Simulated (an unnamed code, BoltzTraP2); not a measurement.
# Strain and the band edges of KZnCl3 (invented, perovskite type)

Wanted: volume and shear deformation potentials of KZnCl3 (invented, perovskite type), with elastic constants from the same runs. The cell was relaxed beforehand at this level; its volume lies 13.1 % under that of the starting entry.

Method: DFT PBEsol, scalar-relativistic, plane waves, PAW, in the unnamed code.

## Step 1: Set-up

It takes space group Pm-3m (No. 221, cubic). The conventional cell has a = 4.867 Å, b = 4.867 Å, c = 4.867 Å, α = 90.00°, β = 90.00°, γ = 90.00°. K has 12 Cl at 3.44 Å nearest. Nearest to Zn lie 6 Cl at 2.43 Å. Cl has 2 Zn at 2.43 Å and 4 K at 3.44 Å nearest. Farther neighbours and most contacts between anions are not listed.

## Step 2: Tight relaxation

The runs that follow take small differences, which need a base closer to rest than an ordinary relaxation gives.

input.yaml

```yaml
crystal:
  lattice:
    - [4.8666276659, 0.0, 0.0]
    - [0.0, 4.8666276659, 0.0]
    - [0.0, 0.0, 4.8666276659]
  atoms:
    - { symbol: K, position: [0.0, 0.0, 0.0] }
    - { symbol: Zn, position: [0.5, 0.5, 0.5] }
    - { symbol: Cl, position: [0.5, 0.5, 0.0] }
    - { symbol: Cl, position: [0.5, 0.0, 0.5] }
    - { symbol: Cl, position: [0.0, 0.5, 0.5] }
kpoints:
  mp_grid: { grid: [6, 6, 6] }
hamiltonian:
  xc: pbesol
scf:
  occupations: { method: fixed }
output:
  forces: true
  stress: true
  eigenvalues: true
relax:
  adjacent_minimum: "off"
  f_tol: 0.001
  max_steps: 60
  cell: { stress_tol: 0.01 }
```

Run with:

```
> dft run input.yaml --threads 4 --pin off --max-ram 9216MiB --backend cpu --events-out ev --progress --plain --runs-dir out
```

Numbers of over 12 decimals in the logs are rounded to 6 here.

The program printed:

```text
Engine: dft, x86_64-unknown-linux-gnu
Pseudopotentials: kind: paw
Pseudopotential: K, paw, valence charge 9, recommended cutoff 420 eV (normal), K.paw
Pseudopotential: Zn, paw, valence charge 12, recommended cutoff 420 eV (normal), Zn.paw
Pseudopotential: Cl, paw, valence charge 7, recommended cutoff 420 eV (normal), Cl.paw
Functional definition: PBEsol
  exchange = pbesol_x
[...]
cell:  # Å, volume = 115.2615 Å³
    - [4.8666276659, 0.0, 0.0]
    - [0.0, 4.8666276659, 0.0]
    - [0.0, 0.0, 4.8666276659]
  atoms:
    - { symbol: K, position: [0.0, 0.0, 0.0] }
    - { symbol: Zn, position: [0.5, 0.5, 0.5] }
    - { symbol: Cl, position: [0.5, 0.5, 0.0] }
    - { symbol: Cl, position: [0.5, 0.0, 0.5] }
    - { symbol: Cl, position: [0.0, 0.5, 0.5] }
[key lines of the parts left out:]
SCF converged after 6 iterations
Free energy (F): -7986.436179 eV
Fermi energy:    3.200222 eV
P = ⅓ Tr σ = -0.0065 GPa (-0.065 kbar)
```

Wall time 2.4 s (4 threads of Intel Xeon Platinum 8259CL at 2.50GHz (Skylake/Cascade Lake), shared host); peak memory 0.51 GiB.

Little changed from the start: no atom moved by 0.005 Å and no cell edge by 0.1 %.

This step gave:

```yaml
free_energy: -7986.4362 eV
pressure: -0.006481 GPa
energy_per_atom: -1597.2872 eV
volume_per_atom: 23.05 Å³
vbm_k: -0.5, -0.5, -0.5
cbm_k: 0, 0, 0
gap_on_the_ground_state_mesh: 1.541 eV
direct_gap_on_the_ground_state_mesh: 2.073 eV
```

## Step 3: Effective masses

The curvature is taken from levels at small steps around each extremum, in 13 directions and at two step lengths.

input.yaml, the sections that differ from step 2:

```yaml
scf:
  occupations: { method: gaussian, width: 0.01 }
  n_extra_bands: 11
output:
  eigenvalues: true
  eigenstates:
    kpoints:
      - [0.0, 0.0, 0.0]
      - [0.006196383, 0.0, 0.0]
      - [0.0, 0.006196383, 0.0]
      - [0.0, 0.0, 0.006196383]
      - [0.004381504, 0.004381504, 0.0]
      - [0.004381504, -0.004381504, 0.0]
      - [0.004381504, 0.0, 0.004381504]
      - [0.004381504, 0.0, -0.004381504]
      [... 98 more points cut here ...]
checkpoint:
  read: start.run
  write: ck
  compress: false
  write_wavefunctions: false
  write_every: 100000
# crystal, kpoints, hamiltonian: as in step 2
# relax: removed
```

The program printed:

```text
Warning: checkpoint.read: basis.xc_grid differs: saved 2, current 1 (points along each axis for each point of the dense box; where the key is left out runs that use forces, runs that use the stress, dielectric runs by a finite field, finite-displacement phonons, runs of phonons.displacement_patterns under a GGA or a meta-GGA, phonons by method: dfpt, dielectric runs by the response, runs on support functions, runs on [...]
[...]
--- Band table (eV; the first three rows and the last of 20) ---
  k-point 0: bands = [... 17 lower, 2.3451, 2.6684, 2.6684, 2.6684, 4.7416, 8.6202, 10.0758, 10.0758, ... 7 higher]
  k-point 1: bands = [... 17 lower, 2.2943, 2.2943, 2.6120, 2.6120, 5.4089, 8.9990, 10.2870, 10.4084, ... 7 higher]
  k-point 2: bands = [... 17 lower, 2.1643, 2.1643, 2.5237, 2.5237, 6.8109, 9.9062, 10.7433, 11.1791, ... 7 higher]
  k-point 19: bands = [... 17 lower, 3.1803, 3.2002, 3.2002, 3.2002, 9.4426, 9.4426, 9.4426, 9.7928, ... 7 higher]
[key lines of the parts left out:]
SCF converged after 3 iterations
Free energy (F): -7986.436213 eV
Fermi energy:    3.970938 eV
```

It took 3.9 s on 4 threads; peak memory 0.55 GiB.

Numbers from this step:

```
gap                             : 1.541 eV
least direct gap at the extrema : 2.073 eV
```

Principal masses from central differences at 0.008 and 0.03 1/Å; none where several bands meet, where no mass tensor could be fitted or where the gap at the point is too small for a parabola. Band extrema:

| band | point | k1 | k2 | k3 | valleys in the zone | degeneracy | E - E_VBM (eV) | direct gap there (eV) | m1 (m_e) | m2 (m_e) | m3 (m_e) | DOS mass of one valley (m_e) | conductivity mass (m_e) | non-parabolicity (1/eV) |
| --- | --- | --- | --- | --- | --- | --- | --- | --- | --- | --- | --- | --- | --- | --- |
| conduction | Γ | 0 | 0 | 0 | 1 | 1 | 1.541 | 2.073 | 0.225 | 0.225 | 0.225 | 0.225 | 0.225 | - |
| valence | R | -0.5 | -0.5 | -0.5 | 1 | 3 | 0 | 6.242 | - | - | - | - | - | - |

The refined gap is 1.541 eV, within a few meV of the value on the ground-state mesh. The valence top is threefold here, which spin–orbit coupling would split.

## Step 4: Strained cell: uniform, +0.5 %

Uniform scaling of the cell gives the volume potentials and the stiffness against it.

The cell differs from the one that the last finished run ended in (a 4.867 → 4.891 Å, b 4.867 → 4.891 Å, c 4.867 → 4.891 Å).

input.yaml

```yaml
crystal:
  lattice:
    - [4.8909608042, 0.0, 0.0]
    - [0.0, 4.8909608042, 0.0]
    - [0.0, 0.0, 4.8909608042]
  atoms:
    - { symbol: K, position: [0.0, 0.0, 0.0] }
    - { symbol: Zn, position: [0.5, 0.5, 0.5] }
    - { symbol: Cl, position: [0.5, 0.5, 0.0] }
    - { symbol: Cl, position: [0.5, 0.0, 0.5] }
    - { symbol: Cl, position: [0.0, 0.5, 0.5] }
kpoints:
  mp_grid: { grid: [4, 4, 4] }
hamiltonian:
  xc: pbesol
scf:
  occupations: { method: gaussian, width: 0.01 }
  n_extra_bands: 9
output:
  forces: true
  stress: true
  eigenvalues: true
  eigenstates: { kpoints: [[0.0, 0.0, 0.0], [0.5, 0.5, 0.5]] }
  write_potential: true
  volumetric_format: npy
```

The program printed:

```text
[...]
Crystal: 5 atoms, lattice volume = 116.999 Å³
Basis set: ecut = 420 eV, 2301 PW (Γ), exchange–correlation on 72×72×72 points (8 copies of the dense FFT grid, shifted against one another)
Bands: 30, of which v1, the nominal top of the filled ones, is band 21 counted from 1 (20 counted from 0)
Symmetry: 48 space group operations
[...]
k-points: 10 of 64
[...]
k-point 0: bands = [... 17 lower, 2.2133, 2.5231, 2.5231, 2.5231, 4.5376, 8.4413, 9.9464, 9.9464, ... 5 higher]
  k-point 1: bands = [... 17 lower, 2.1035, 2.1035, 2.4225, 2.4225, 5.8576, 9.2244, 10.3732, 10.6278, ... 5 higher]
  k-point 2: bands = [... 17 lower, 1.9563, 1.9563, 2.3522, 2.3522, 7.5646, 10.4092, 10.6105, 11.4938, ... 5 higher]
  k-point 9: bands = [... 17 lower, 3.0001, 3.0463, 3.0463, 3.0463, 9.2665, 9.2665, 9.2665, 9.6400, ... 5 higher]
[key lines of the parts left out:]
SCF converged after 7 iterations
Free energy (F): -7986.432085 eV
Fermi energy:    3.791996 eV
P = ⅓ Tr σ = -0.6084 GPa (-6.084 kbar)
```

Wall time 1.1 s (4 threads); peak memory 0.47 GiB; 3.4 s of CPU time.

A gap read on the k-mesh alone can miss the band edges.

From the run's Fermi level; bands 1 to 21 are filled. Levels at the listed points:

| k1 | k2 | k3 | band 19 (eV) | band 20 (eV) | band 21 (eV) | band 22 (eV) | band 23 (eV) | band 24 (eV) |
| --- | --- | --- | --- | --- | --- | --- | --- | --- |
| 0 | 0 | 0 | -1.269 | -1.269 | -1.269 | 0.7456 | 4.649 | 6.154 |
| 0.5 | 0.5 | 0.5 | -0.7457 | -0.7457 | -0.7457 | 5.474 | 5.474 | 5.474 |

The pressure is -0.61 GPa.

## Step 5: Strained cell: uniform, -0.5 %

The opposite sign, so that central differences cancel the even orders.

The cell differs from the one that the last finished run ended in (a 4.891 → 4.842 Å, b 4.891 → 4.842 Å, c 4.891 → 4.842 Å).

Changes to input.yaml since step 4:

```diff
@@ -2,5 +2,5 @@
   lattice:
-    - [4.8909608042, 0.0, 0.0]
-    - [0.0, 4.8909608042, 0.0]
-    - [0.0, 0.0, 4.8909608042]
+    - [4.8422945276, 0.0, 0.0]
+    - [0.0, 4.8422945276, 0.0]
+    - [0.0, 0.0, 4.8422945276]
   atoms:
```

The program printed:

```text
[...]
Crystal: 5 atoms, lattice volume = 113.541 Å³
Basis set: ecut = 420 eV, 2205 PW (Γ), exchange–correlation on 72×72×72 points (8 copies of the dense FFT grid, shifted against one another)
Bands: 30, of which v1, the nominal top of the filled ones, is band 21 counted from 1 (20 counted from 0)
Symmetry: 48 space group operations
[...]
k-points: 10 of 64
[...]
k-point 0: bands = [... 17 lower, 2.4804, 2.8176, 2.8176, 2.8176, 4.9481, 8.8044, 10.2077, 10.2077, ... 5 higher]
  k-point 1: bands = [... 17 lower, 2.3679, 2.3679, 2.7094, 2.7094, 6.2810, 9.6146, 10.6599, 10.9184, ... 5 higher]
  k-point 2: bands = [... 17 lower, 2.2197, 2.2197, 2.6308, 2.6308, 8.0543, 10.7626, 10.9674, 11.8225, ... 5 higher]
  k-point 9: bands = [... 17 lower, 3.3583, 3.3583, 3.3648, 3.3648, 9.6216, 9.6216, 9.6216, 9.9486, ... 5 higher]
[key lines of the parts left out:]
SCF converged after 7 iterations
Free energy (F): -7986.432157 eV
Fermi energy:    4.156469 eV
P = ⅓ Tr σ = 0.6406 GPa (6.406 kbar)
```

Elapsed: 1.1 s, on 4 threads; peak memory 0.47 GiB; 3.5 s of CPU time.

From the run's Fermi level; bands 1 to 21 are filled. Levels at the listed points:

| k1 | k2 | k3 | band 19 (eV) | band 20 (eV) | band 21 (eV) | band 22 (eV) | band 23 (eV) | band 24 (eV) |
| --- | --- | --- | --- | --- | --- | --- | --- | --- |
| 0 | 0 | 0 | -1.339 | -1.339 | -1.339 | 0.7916 | 4.648 | 6.051 |
| 0.5 | 0.5 | 0.5 | -0.7982 | -0.7917 | -0.7917 | 5.465 | 5.465 | 5.465 |

The pressure is 0.64 GPa.

The run ends at a pressure of 0.64 GPa.

## Step 6: Strained cell: along z, +0.5 %

A stretch along z lowers the symmetry: it can split degenerate edges and shift valleys on the z axis against those on x and y.

The cell differs from the one that the last finished run ended in (a 4.842 → 4.867 Å, b 4.842 → 4.867 Å, c 4.842 → 4.891 Å).

Changes to input.yaml since step 5:

```diff
@@ -2,5 +2,5 @@
   lattice:
-    - [4.8422945276, 0.0, 0.0]
-    - [0.0, 4.8422945276, 0.0]
-    - [0.0, 0.0, 4.8422945276]
+    - [4.8666276659, 0.0, 0.0]
+    - [0.0, 4.8666276659, 0.0]
+    - [0.0, 0.0, 4.8909608042]
   atoms:
```

The program printed:

```text
[...]
Crystal: 5 atoms, lattice volume = 115.838 Å³
Basis set: ecut = 420 eV, 2301 PW (Γ), exchange–correlation on 72×72×72 points (8 copies of the dense FFT grid, shifted against one another)
Bands: 30, of which v1, the nominal top of the filled ones, is band 21 counted from 1 (20 counted from 0)
Symmetry: 16 space group operations
[...]
k-points: 18 of 64
[...]
k-point 0: bands = [... 17 lower, 2.3040, 2.6178, 2.6178, 2.6241, 4.6731, 8.5602, 10.0244, 10.0408, ... 5 higher]
  k-point 1: bands = [... 17 lower, 2.1960, 2.1960, 2.5168, 2.5168, 5.9840, 9.3477, 10.4687, 10.7068, ... 5 higher]
  k-point 2: bands = [... 17 lower, 2.0528, 2.0528, 2.4450, 2.4450, 7.6847, 10.5104, 10.7270, 11.5746, ... 5 higher]
  k-point 17: bands = [... 17 lower, 3.1294, 3.1457, 3.1457, 3.1549, 9.3493, 9.4005, 9.4005, 9.7417, ... 5 higher]
[key lines of the parts left out:]
SCF converged after 7 iterations
Free energy (F): -7986.434859 eV
Fermi energy:    3.914031 eV
P = ⅓ Tr σ = -0.2113 GPa (-2.113 kbar)
```

Elapsed: 1.5 s, on 4 threads; peak memory 0.5 GiB.

From the run's Fermi level; bands 1 to 21 are filled. Levels at the listed points:

| k1 | k2 | k3 | band 19 (eV) | band 20 (eV) | band 21 (eV) | band 22 (eV) | band 23 (eV) | band 24 (eV) |
| --- | --- | --- | --- | --- | --- | --- | --- | --- |
| 0 | 0 | 0 | -1.296 | -1.296 | -1.29 | 0.7591 | 4.646 | 6.11 |
| 0.5 | 0.5 | 0.5 | -0.7683 | -0.7683 | -0.7591 | 5.435 | 5.487 | 5.487 |

At this level the gap is 1.52 eV on the k-mesh of the self-consistent run, which can miss the band edges.

## Step 7: Strained cell: along z, -0.5 %

The opposite sign, so that central differences cancel the even orders.

The cell differs from the one that the last finished run ended in (c 4.891 → 4.842 Å).

Changes to input.yaml since step 6:

```diff
@@ -4,3 +4,3 @@
     - [0.0, 4.8666276659, 0.0]
-    - [0.0, 0.0, 4.8909608042]
+    - [0.0, 0.0, 4.8422945276]
   atoms:
```

The program printed:

```text
[...]
Crystal: 5 atoms, lattice volume = 114.685 Å³
Basis set: ecut = 420 eV, 2237 PW (Γ), exchange–correlation on 72×72×72 points (8 copies of the dense FFT grid, shifted against one another)
Bands: 30, of which v1, the nominal top of the filled ones, is band 21 counted from 1 (20 counted from 0)
Symmetry: 16 space group operations
[...]
k-points: 18 of 64
[...]
k-point 0: bands = [... 17 lower, 2.3959, 2.7138, 2.7201, 2.7201, 4.8100, 8.6812, 10.1114, 10.1280, ... 5 higher]
  k-point 1: bands = [... 17 lower, 2.2730, 2.2730, 2.6124, 2.6124, 6.1525, 9.4867, 10.5625, 10.8375, ... 5 higher]
  k-point 2: bands = [... 17 lower, 2.1206, 2.1206, 2.5353, 2.5353, 7.9319, 10.6603, 10.8477, 11.7396, ... 5 higher]
  k-point 17: bands = [... 17 lower, 3.2466, 3.2513, 3.2559, 3.2559, 9.4844, 9.4844, 9.5366, 9.8446, ... 5 higher]
[key lines of the parts left out:]
SCF converged after 7 iterations
Free energy (F): -7986.434914 eV
Fermi energy:    4.032959 eV
P = ⅓ Tr σ = 0.2047 GPa (2.047 kbar)
```

Run time: 1.5 s. Hardware: 4 threads; peak memory 0.51 GiB.

From the run's Fermi level; bands 1 to 21 are filled. Levels at the listed points:

| k1 | k2 | k3 | band 19 (eV) | band 20 (eV) | band 21 (eV) | band 22 (eV) | band 23 (eV) | band 24 (eV) |
| --- | --- | --- | --- | --- | --- | --- | --- | --- |
| 0 | 0 | 0 | -1.319 | -1.313 | -1.313 | 0.777 | 4.648 | 6.078 |
| 0.5 | 0.5 | 0.5 | -0.7817 | -0.7771 | -0.7771 | 5.451 | 5.451 | 5.504 |

The run ends at a pressure of 0.20 GPa.

[end of part 1 of 2]

[Launcher and loader lines and one remark on files are left out of these logs.]

[Logs are printed without paths, hosts, clocks, repeated set-up lines and the standing remarks that a program may print on its own settings, such as how far it seeks lower states.]

[Hosts, paths, dates, database ids (printed as entryN), source tags and the programs' standing remarks are cut or masked in the printed files.]
